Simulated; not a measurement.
# Band gap of diamond polytypes against hexagonality: 15R, 2H and a cubic well in 4H

## What is wanted

Carbon with diamond-like bonding can stack its layers in many orders, from cubic 3C (diamond) to hexagonal 2H (lonsdaleite). A group that considers stacking as a way to shape the band edges needs to know whether the gap follows from the share of hexagonal layers alone. It also needs to know how strongly a thin cubic layer inside 4H would hold an electron. The long polytypes are treated here as ideal model crystals.

## The model

A layer is hexagonal if its two neighbours lie over each other, and cubic otherwise. Let $h$ be the share of hexagonal layers. If runs of cubic stacking act as wells for the lowest conduction state, shorter runs confine that state more and raise the gap as $h$ grows. This gives a direction but not a functional form. The straight line, known as the rule of Choyke, Hamilton and Patrick, is empirical:

$$E_g(h)=a+bh .$$

It presumes that the same kind of conduction state stays lowest throughout the series.

| quantity | symbol | value | unit | origin |
| --- | --- | --- | --- | --- |
| hexagonality of 15R (ABCBACABACBCACB) | $h^*$ | 0.4 | – | counted from the sequence |
| thickness of a cubic inclusion | $L$ | 2 | nm | chosen condition |
| mass along the stacking axis, assumed | $m^*$ | 0.3 | m₀ | chosen condition |

Constants: $\hbar^2/2m_0$ = 3.81 eV Å².

In 15R, six of the fifteen layers are hexagonal, hence $h^*=0.4$. The line is fitted to four other polytypes, with gaps computed in r2SCAN.

Gap Y against the hexagonality X; u = X less its mean, w = Y less its mean; the sums of the last two columns are S_xx and S_xy (computed: unnamed code, plane waves, PAW, r2SCAN, cell and atoms relaxed, smallest gap on the mesh and on lines of high symmetry):

| stacking | X | Y (eV) | u | w | u² | u·w |
| --- | --- | --- | --- | --- | --- | --- |
| 3C | 0.000 | 4.365 | −0.2707 | −0.2487 | 0.07328 | 0.06732 |
| 8H | 0.250 | 4.631 | −0.0207 | 0.0173 | 0.00043 | −0.00036 |
| 6H | 0.333 | 4.661 | 0.0623 | 0.0473 | 0.00388 | 0.00295 |
| 4H | 0.500 | 4.798 | 0.2293 | 0.1843 | 0.05258 | 0.04226 |
| sum | 1.083 | 18.455 |  |  | 0.13017 | 0.11217 |
| mean | 0.2707 | 4.6137 |  |  |  |  |

## The line and its two predictions

Least squares gives the slope, per unit of $h$, and the intercept:

$$b=\frac{S_{xy}}{S_{xx}}=\frac{0.11217}{0.13017}\ \text{eV}=0.8617\ \text{eV},$$

$$a=\bar Y-b\bar X=4.6137-0.8617\times0.2707=4.3804\ \text{eV}.$$

Residuals of the line, Y less (intercept + slope × X) (arithmetic):

| X | Y | line | residual |
| --- | --- | --- | --- |
| 0.000 | 4.365 | 4.3804 | −0.0154 |
| 0.250 | 4.631 | 4.5958 | 0.0352 |
| 0.333 | 4.661 | 4.6673 | −0.0063 |
| 0.500 | 4.798 | 4.8113 | −0.0133 |

The squared residuals are added, divided by $n-2=2$, and the root is taken. The scatter is $s=0.029$ eV, itself only loosely known from four points.

For 15R the line gives

$$E^*=4.3804+0.8617\times0.4000=4.725\ \text{eV}.$$

For 2H, where every layer is hexagonal and $h=1$,

$$E_{2H}=4.3804+0.8617=5.242\ \text{eV}.$$

The second value is an extrapolation to twice the largest $h$ in the fit.

## A cubic inclusion in 4H

Between 3C and 4H, $h$ changes by one half, so the gap difference on the line is

$$\Delta E=\frac{b}{2}=\frac{0.8617}{2}=0.431\ \text{eV}.$$

The two computed gaps, 4.798 and 4.365 eV, also differ by about 0.43 eV, so the fit adds no doubt of note here. All of $\Delta E$ is now assigned to the conduction band, which makes the well depth $V_0=\Delta E$.

With infinite walls and $L=2\ \text{nm}=20\ \text{Å}$, the confinement energy would be

$$E_\infty=\frac{\hbar^2}{2m_0}\frac{(\pi/L)^2}{m^*/m_0}
=\frac{3.81\times(0.1571)^2}{0.3}\ \text{eV}=0.313\ \text{eV}.$$

For finite walls, the ground state is a cosine of wavenumber $k$ inside and a decaying exponential outside. Put $u=kL/2$; this $u$ is unrelated to the column of the fit table. With equal masses, matching value and slope gives $u\tan u=\sqrt{u_0^2-u^2}$, which reduces to $u=u_0\cos u$. The strength parameter is

$$u_0=\frac{\pi}{2}\sqrt{\frac{V_0}{E_\infty}}
=\frac{\pi}{2}\sqrt{\frac{0.431}{0.313}}=1.84 .$$

Bisection of $u-u_0\cos u$ between 0 and $\pi/2$ gives $u=0.998$. The state lies below the barrier by

$$E_b=V_0\left[1-\left(\frac{u}{u_0}\right)^2\right]
=0.431\,(1-0.2942)\ \text{eV}=0.304\ \text{eV},$$

and therefore $0.431-0.304=0.127$ eV above the bottom of the well.

## Comparison with the full calculation

| quantity | by hand | reference | unit | hand value less reference |
| --- | --- | --- | --- | --- |
| gap of 15R | 4.725 | 4.719 (a) | eV | +0.0060 (+0.1 %) |
| gap of 2H, extrapolated | 5.242 | 3.601 (a) | eV | +1.64 (+46 %) |

(a) Full calculation: unnamed code, plane waves, PAW, r2SCAN, cell and atoms relaxed, smallest gap on the mesh and on lines of high symmetry.

The reference gaps are r2SCAN calculations of the same kind as those in the fit. They test the line, not the functional.

For 15R the difference is well inside the scatter, so line and calculation agree. The test is a mild one, because 15R lies between 6H and 4H, whose gaps differ by only about 0.14 eV. It does show that the longest cubic run alone does not set the gap: that run is two layers in both 15R and 6H, yet the computed gap of 15R is 0.058 eV larger.

For 2H the line fails. It is too high by 1.64 eV, far beyond the scatter, and the computed 2H gap is even about 0.76 eV below that of 3C. The trend reverses, so a line that merely flattened would not repair the prediction.

The main cause is a change of conduction valley. These gaps are indirect. In diamond the lowest conduction states lie on the lines from Γ to the X points, whereas the full calculation puts the lowest state of 2H at the K point of the hexagonal zone, about 1.1 eV below the lowest state at M. A line fitted to one valley cannot foresee another that drops below it. The rest of the miss, about 0.5 eV, has another source: even the state at M lies that far below the extrapolated line, so the trend also bends within the old valley.

## Answer and doubt

Up to $h=0.5$, the gap is linear in $h$ to within a few hundredths of an electronvolt. The rule serves for 15R and must not be used for 2H. All absolute gaps are too low, by roughly 1 eV for this functional and kind of solid. The error is similar across the series, so the slope is safer than the intercept.

The cubic inclusion is a well about 0.4 eV deep, with its lowest electron state about 0.3 eV below the barrier. This estimate is untested, and its main doubt is the valence offset. The energy above the well bottom is $E_1=V_0(u/u_0)^2$. Differentiating $u=u_0\cos u$, with $u_0\propto\sqrt{m^*V_0}$, gives

$$\frac{dE_1}{dV_0}=\frac{(u/u_0)^2}{1+u\tan u}\approx0.1,
\qquad
\frac{d\ln E_1}{d\ln m^*}=-\frac{u\tan u}{1+u\tan u}\approx-0.6 .$$

An error of 0.1 eV in the depth thus shifts the binding by about 0.09 eV, while a 30 % error in the assumed mass shifts it by only about 0.02 eV. Polarisation charges, which matter in compound polytypes, are not expected here, since ideal 3C and 4H carbon both have inversion symmetry.

## What to compute next

For the well, the next step is a 3C/4H superlattice calculation that aligns the band edges. If the valence edge of 4H lies above that of 3C, the electron well is deeper than assumed; if it lies below, the well is shallower. A mass heavier than the assumed one would increase the binding.

For the rule, 9R with $h=2/3$ helps to locate where the line ends: its gap in the full calculation already lies about 0.2 eV below the line. That alone does not prove a change of valley, since the trend also bends within the old one. The next step is to follow the separate valleys from 4H through 9R to 2H and find where the one at K takes over.

For absolute gaps, a quasiparticle calculation would raise the values, and zero-point lattice motion would then lower them by a smaller amount, roughly a few tenths of an electronvolt.

Measured cost of this study's runs, whether or not they are used above (cell relaxation and bands, r2SCAN, C, cutoff 600 eV), on shared hosts:

| atoms | k-mesh | hardware | wall time |
| --- | --- | --- | --- |
| 2 | 16×16×16 | 4 threads of Arm Neoverse V2 | 4 s |
| 16 | 15×15×2 | 4 threads of Arm Neoverse V1 | 45 s |
| 12 | 15×15×3 | 4 threads of Arm Neoverse N1 | 62 s |
| 10 | 15×15×15 | 4 threads of Arm Neoverse N1 | 5 min |
| 8 | 15×15×4 | 4 threads of Arm Neoverse N1 | 46 s |
| 6 | 15×15×15 | 4 threads of Arm Neoverse V2 | 42 s |
| 4 | 15×15×8 | 4 threads of Arm Neoverse N1 | 22 s |
